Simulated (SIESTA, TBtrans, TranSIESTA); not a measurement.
# Transport through 11 atomic layers of GaSb(001), Sb-terminated, between Mo(100) leads (relaxed at zero bias, lead layers held), part 4 of 4

Which level of theory is enough for the transmission of 11 atomic layers of GaSb(001), Sb-terminated, between Mo(100) leads (relaxed at zero bias, lead layers held)? The current runs along the third cell vector; the first and last atoms are layers of the leads.

SIESTA 5.4.2, TranSIESTA 5.4.2 and TBtrans 5.4.2; PBE, numerical atomic orbitals (DZP), PseudoDojo norm-conserving files converted to PSML; other levels are named step by step (the session's first sound run).

So far, conductance (G₀): step 6 (T(E) at 0 V) 0.124; step 8 (case basis SZP, periodic cell) 0.124; step 10 (LDA PseudoDojo norm-conserving, case functional LDA, periodic …) 0.125.

**11. The junction at zero bias**

This step: PBE, numerical atomic orbitals (DZP), PseudoDojo norm-conserving files converted to PSML; periodic run of the junction (SIESTA 5.4.2).

 The transverse mesh named in this case acts in the transmission step alone.

File DEV.fdf:

```
SystemLabel DEV
NumberOfAtoms 37
NumberOfSpecies 3
%block ChemicalSpeciesLabel
  1 42 Mo
  2 51 Sb
  3 31 Ga
%endblock ChemicalSpeciesLabel
LatticeConstant 1.0 Ang
%block LatticeVectors
  4.468915 0.000000 0.000000
  0.000000 4.468915 0.000000
  0.000000 0.000000 38.318510
%endblock LatticeVectors
AtomicCoordinatesFormat Ang
%block AtomicCoordinatesAndAtomicSpecies
  0.000000 0.000000 0.790000 1
  2.234457 2.234457 0.790000 1
  2.234457 0.000000 2.370000 1
  0.000000 2.234457 2.370000 1
  0.000000 0.000000 3.950000 1
  2.234457 2.234457 3.950000 1
  2.234457 0.000000 5.530000 1
  0.000000 2.234457 5.530000 1
  -0.000001 -0.000000 7.097716 1
  2.234458 2.234457 7.144767 1
  2.234457 -0.000000 8.609359 1
  0.000006 2.234460 8.594203 1
  -0.000000 0.000000 10.363933 2
  2.234457 -0.000000 12.128811 3
  2.234457 2.234457 13.694893 2
  -0.000000 2.234457 15.278515 3
  -0.000000 -0.000000 16.827379 2
  2.234457 -0.000000 18.368825 3
  2.234457 2.234457 19.910307 2
  -0.000000 2.234458 21.458131 3
  -0.000002 0.000000 23.040405 2
  2.234455 -0.000001 24.602930 3
  2.234457 2.234458 26.371718 2
  2.234452 -0.000001 28.134730 1
  -0.000002 2.234457 28.146744 1
  -0.000003 -0.000001 29.597267 1
  2.234456 2.234457 29.639812 1
  2.234457 -0.000001 31.217193 1
  -0.000001 2.234457 31.210775 1
  0.000000 0.000000 32.788510 1
  2.234457 2.234457 32.788510 1
  2.234457 0.000000 34.368510 1
  0.000000 2.234457 34.368510 1
  0.000000 0.000000 35.948510 1
  2.234457 2.234457 35.948510 1
  2.234457 0.000000 37.528510 1
  0.000000 2.234457 37.528510 1
%endblock AtomicCoordinatesAndAtomicSpecies
XC.Functional GGA
XC.Authors PBE
PAO.BasisSize DZP
PAO.EnergyShift 0.01 Ry
PAO.SplitNorm 0.15
Mesh.Cutoff 300 Ry
ElectronicTemperature 300 K
Spin non-polarized
MaxSCFIterations 200
SCF.MustConverge true
SCF.DM.Tolerance 0.0001
SCF.H.Tolerance 0.001 eV
SCF.Mixer.Method Pulay
SCF.Mixer.Weight 0.05
SCF.Mixer.History 10
WriteMullikenPop 1
%block kgrid.MonkhorstPack
  6 0 0 0.0
  0 6 0 0.0
  0 0 2 0.0
%endblock kgrid.MonkhorstPack
%block TS.Elecs
  Left
  Right
%endblock TS.Elecs
%block TS.Elec.Left
  HS ELEC.TSHS
  DM-init bulk
  chemical-potential Left
  semi-inf-direction -A3
  electrode-position 1
  bulk true
  Eta 0.0001 eV
  Out-of-core true
  tbt.Out-of-core false
%endblock TS.Elec.Left
%block TS.Elec.Right
  HS ELEC.TSHS
  DM-init bulk
  chemical-potential Right
  semi-inf-direction +A3
  electrode-position end -1
  bulk true
  Eta 0.0001 eV
  Out-of-core true
  tbt.Out-of-core false
%endblock TS.Elec.Right
%block TS.ChemPots
  Left
  Right
%endblock TS.ChemPots
%block TS.ChemPot.Left
  mu V/2
  contour.eq
    begin
      C-Left
      T-Left
    end
%endblock TS.ChemPot.Left
%block TS.Contour.C-Left
  part circle
  from -80.0 eV + V/2 to -10 kT + V/2
  points 40
  method g-legendre
%endblock TS.Contour.C-Left
%block TS.Contour.T-Left
  part tail
  from prev to inf
  points 10
  method g-fermi
%endblock TS.Contour.T-Left
%block TS.ChemPot.Right
  mu -V/2
  contour.eq
    begin
      C-Right
      T-Right
    end
%endblock TS.ChemPot.Right
%block TS.Contour.C-Right
  part circle
  from -80.0 eV - V/2 to -10 kT - V/2
  points 40
  method g-legendre
%endblock TS.Contour.C-Right
%block TS.Contour.T-Right
  part tail
  from prev to inf
  points 10
  method g-fermi
%endblock TS.Contour.T-Right
TS.Elecs.Neglect.Principal true
TS.Contours.Eq.Pole 2.5 eV
%block TS.Contours.nEq
  neq
%endblock TS.Contours.nEq
%block TS.Contour.nEq.neq
  part line
  from -|V|/2 - 5 kT to |V|/2 + 5 kT
  delta 0.02 eV
  method mid-rule
%endblock TS.Contour.nEq.neq
Diag.ParallelOverK true
SaveElectrostaticPotential true
DM.UseSaveDM true
SolutionMethod diagon
TS.HS.Save true
```

Launch:

```bash
> OMP_NUM_THREADS=1 mpirun -n 4 siesta DEV.fdf > dense.scf0.out
```

The program printed:

```text
[...]
initatomlists: Number of atoms, orbitals, and projectors:     37   692   666
siesta: k-grid: Number of k-points = 46
Attempting to read DM from file... Failed...
InitMesh: MESH = 48 x 48 x 400 = 921600
[...]
iscf     Eharris(eV)        E_KS(eV)     FreeEng(eV)     dDmax    Ef(eV) dHmax(eV)
[...]
scf:   26   -74942.012177   -74942.012175   -74942.064507  0.000066 -3.568993  0.001601
   scf:   27   -74942.012174   -74942.012175   -74942.064509  0.000107 -3.569070  0.001071
   scf:   28   -74942.012173   -74942.012174   -74942.064509  0.000022 -3.569092  0.001273
   scf:   29   -74942.012174   -74942.012174   -74942.064509  0.000017 -3.569108  0.000673
[...]
SCF Convergence by DM+H criterion
max |DM_out - DM_in|         :     0.0000168348
max |H_out - H_in|      (eV) :     0.0006727665
SCF cycle converged after 29 iterations
siesta:         Total =  -74942.012174
siesta:         Fermi =      -3.569108
Job completed
```

The job ended after 8.1 min (4 MPI ranks of Arm Neoverse V2, shared host; peak memory 1.8 GiB).

Counted from each run's Fermi level, the end layer's on-site energies lie 0.066 eV from those of the bulk electrode, a step that scatters a little.

**12. T(E) at 0 V (run 4)**

This step: PBE, numerical atomic orbitals (DZP), PseudoDojo norm-conserving files converted to PSML; Hamiltonian of the periodic cell between leads' self-energies (TBtrans 5.4.2).

File TBT.fdf:

```
TS.Voltage 0 eV
TBT.HS DEV.TSHS
%block TBT.k
  24 0 0 0.0
  0 24 0 0.0
  0 0 1 0.0
%endblock TBT.k
%block TBT.Contour.line
  from -0.62 eV to 0.62 eV
  delta 0.04 eV
  method mid-rule
%endblock TBT.Contour.line
TBT.T.Bulk true
TBT.DOS.Gf true
TBT.T.Eig 0
TBT.Elecs.Eta 0.0001 eV
%include DEV.fdf
```

Launch:

```bash
> OMP_NUM_THREADS=1 mpirun -n 4 tbtrans TBT.fdf > dense.tbt0.out
```

The program printed:

```text
[set-up: chosen lines alone; mixer, timer, moment and ruler lines and repeats of a warning are left out throughout]
                           *  WELCOME TO TBtrans  *
reinit: Reading from file TBT.fdf
reinit: System Label: DEV
tbt: Number of transport k-points = 290
tbt: Electronic temperature (reference)             =  300.0000 K
tbt: No applied bias
tbt:           >> Electrodes <<
tbt: >> Left
tbt:   Chemical shift                               =    0.000000 eV
tbt:   Electronic temperature                       =  300.000000 K
[...]
Overlap          :  S(122,7608)|@R=2 = -0.528E-11
 Right principal cell is extending out with 128 elements:
    Atom 1 connects with atom 7
    Orbital 8 connects with orbital 122
    Hamiltonian value: |H(8,11522)|@R=-2 =  0.431E-06 eV
    Overlap          :  S(8,11522)|@R=-2 = -0.528E-11
Region (21): [A]-device
  [ 9 -- 29 ]
  [ 1 -- 8 ]
  [ 9 -- 14 ]
  [ 30 -- 37 ]
  [ 23 -- 29 ]
Region (4): [TRI] device region
tbt: [memory] sum of electrode and sparse: 20.637 MB
tbt: Estimated file size of DEV.TBT.nc: 23.851 MB
[...]
Currents (ensure entire Fermi function window):
Left -> Right, V [V] / I [A]:  0.00000     V /  0.00000     A
Left -> Right, V [V] / P [W]:  0.00000     V /  0.00000     W
```

It took 13 min on 4 MPI ranks; peak memory 0.27 GiB.

One spin. Table of transmission by energy, zero at the Fermi level:

| energy (eV) | transmission |
| --- | --- |
| -0.600 | 0.0928 |
| -0.560 | 0.0876 |
| -0.520 | 0.116 |
| -0.480 | 0.0832 |
| -0.440 | 0.0838 |
| -0.360 | 0.100 |
| -0.320 | 0.106 |
| -0.240 | 0.136 |
| -0.200 | 0.144 |
| -0.160 | 0.160 |
| -0.120 | 0.178 |
| -0.080 | 0.162 |
| -0.040 | 0.155 |
| 0.000 | 0.132 |
| 0.040 | 0.125 |
| 0.080 | 0.130 |
| 0.160 | 0.108 |
| 0.200 | 0.115 |
| 0.240 | 0.113 |
| 0.320 | 0.111 |
| 0.360 | 0.108 |
| 0.440 | 0.118 |
| 0.480 | 0.138 |
| 0.520 | 0.146 |
| 0.560 | 0.142 |
| 0.600 | 0.146 |

The conductance is 0.138 G0, 12 % over that of the case periodic cell. Per area that is a resistance of 0.0186 Ω µm².

**13. Levels compared**

This step: transmission of one junction over levels of basis, functional and code, with cost (SIESTA post-processed).

The levels are set side by side. They share one geometry, unless a row names other leads, so they differ by the settings that each row names.

Times from shared hosts; unsound rungs are left out. Ladder, by row:

```
                                 level  program  T at E_F, sum over listed spins  conductance (G0)  r.m.s. of T(E) from the first row  core-minutes, all zero-bias steps
                         periodic cell  TBtrans                           0.1153            0.1241                                  0                              49.92
              basis SZP, periodic cell  TBtrans                           0.1186            0.1236                           0.008979                              19.82
         functional LDA, periodic cell  TBtrans                           0.1208            0.1252                            0.01659                                 52
periodic cell, transverse k mesh 24×24  TBtrans                           0.1324            0.1384                            0.01924                              87.95
```

1e-10 stands for smaller values and for energies where a level's lead has no channel. Transmission against energy, zero at the Fermi level:

| energy (eV) | periodic cell | basis SZP, periodic cell | functional LDA, periodic cell | periodic cell, transverse k mesh … |
| --- | --- | --- | --- | --- |
| -0.600 | 0.0909 | 0.0810 | 0.104 | 0.0928 |
| -0.520 | 0.111 | 0.107 | 0.139 | 0.116 |
| -0.440 | 0.0780 | 0.0713 | 0.0911 | 0.0838 |
| -0.360 | 0.120 | 0.110 | 0.129 | 0.100 |
| -0.240 | 0.191 | 0.183 | 0.201 | 0.136 |
| -0.160 | 0.186 | 0.186 | 0.201 | 0.160 |
| -0.080 | 0.142 | 0.156 | 0.143 | 0.162 |
| 0.000 | 0.115 | 0.119 | 0.121 | 0.132 |
| 0.080 | 0.110 | 0.113 | 0.120 | 0.130 |
| 0.160 | 0.105 | 0.0939 | 0.125 | 0.108 |
| 0.240 | 0.126 | 0.112 | 0.137 | 0.113 |
| 0.360 | 0.129 | 0.117 | 0.140 | 0.108 |
| 0.440 | 0.147 | 0.139 | 0.166 | 0.118 |
| 0.480 | 0.158 | 0.152 | 0.173 | 0.138 |
| 0.520 | 0.153 | 0.152 | 0.164 | 0.146 |
| 0.600 | 0.144 | 0.147 | 0.160 | 0.146 |

**14. Outcome**

* conductance, periodic cell: 0.124 G₀
* conductance, basis SZP, periodic cell: 0.124 G₀
* conductance, functional LDA, periodic cell: 0.125 G₀
* conductance, periodic cell, transverse k mesh 24×24: 0.138 G₀
* largest force component left on a free atom in the relaxation shown, at its settings: 0.0591 eV/Å

In words: The conductance is 0.124 G0 by periodic cell and spans 0.124 (basis SZP, periodic cell) to 0.138 G0 (periodic cell, transverse k mesh 24×24) over the 4 levels of the ladder counted here; side tests aren't counted. So the choice hardly matters here. In the case periodic cell the junction passes 3.7 % of what the lead's channels allow. Among rungs that give a conductance the cost spans 20 to 88 core-minutes on shared hosts, where costs within about 30 % count as alike and the number of cycles enters too; among the ladder's rungs the cheapest within 10 % of the conductance by periodic cell is basis SZP, periodic cell, a match at the Fermi level that need not hold over the whole curve. In the case periodic cell T(E) doesn't run one way near the Fermi level; it lies from 0.11 to 0.15 within 0.08 eV. T(E) is not on one transverse mesh throughout (12×12 and 24×24), so differences between cases hold the meshes' errors too. The barrier is strained to the lead's lattice, with one termination and registry; semilocal functionals give it too small a gap. Of the session's 16 records, 4 are not shown: repeated electrode runs and relaxations, cycles of the same form as earlier ones, some side tests of settings, or summaries that rest on unsound runs.

[Logs are printed without paths, hosts, clocks, repeated set-up lines and the standing remarks that a program may print on its own settings, such as how far it seeks lower states.]

[Hosts, paths, dates, database ids (printed as entryN), source tags and the programs' standing remarks are cut or masked in the printed files.]

[The hand estimate by Mott's formula is printed only where it lies within 25 % of the full integral.]
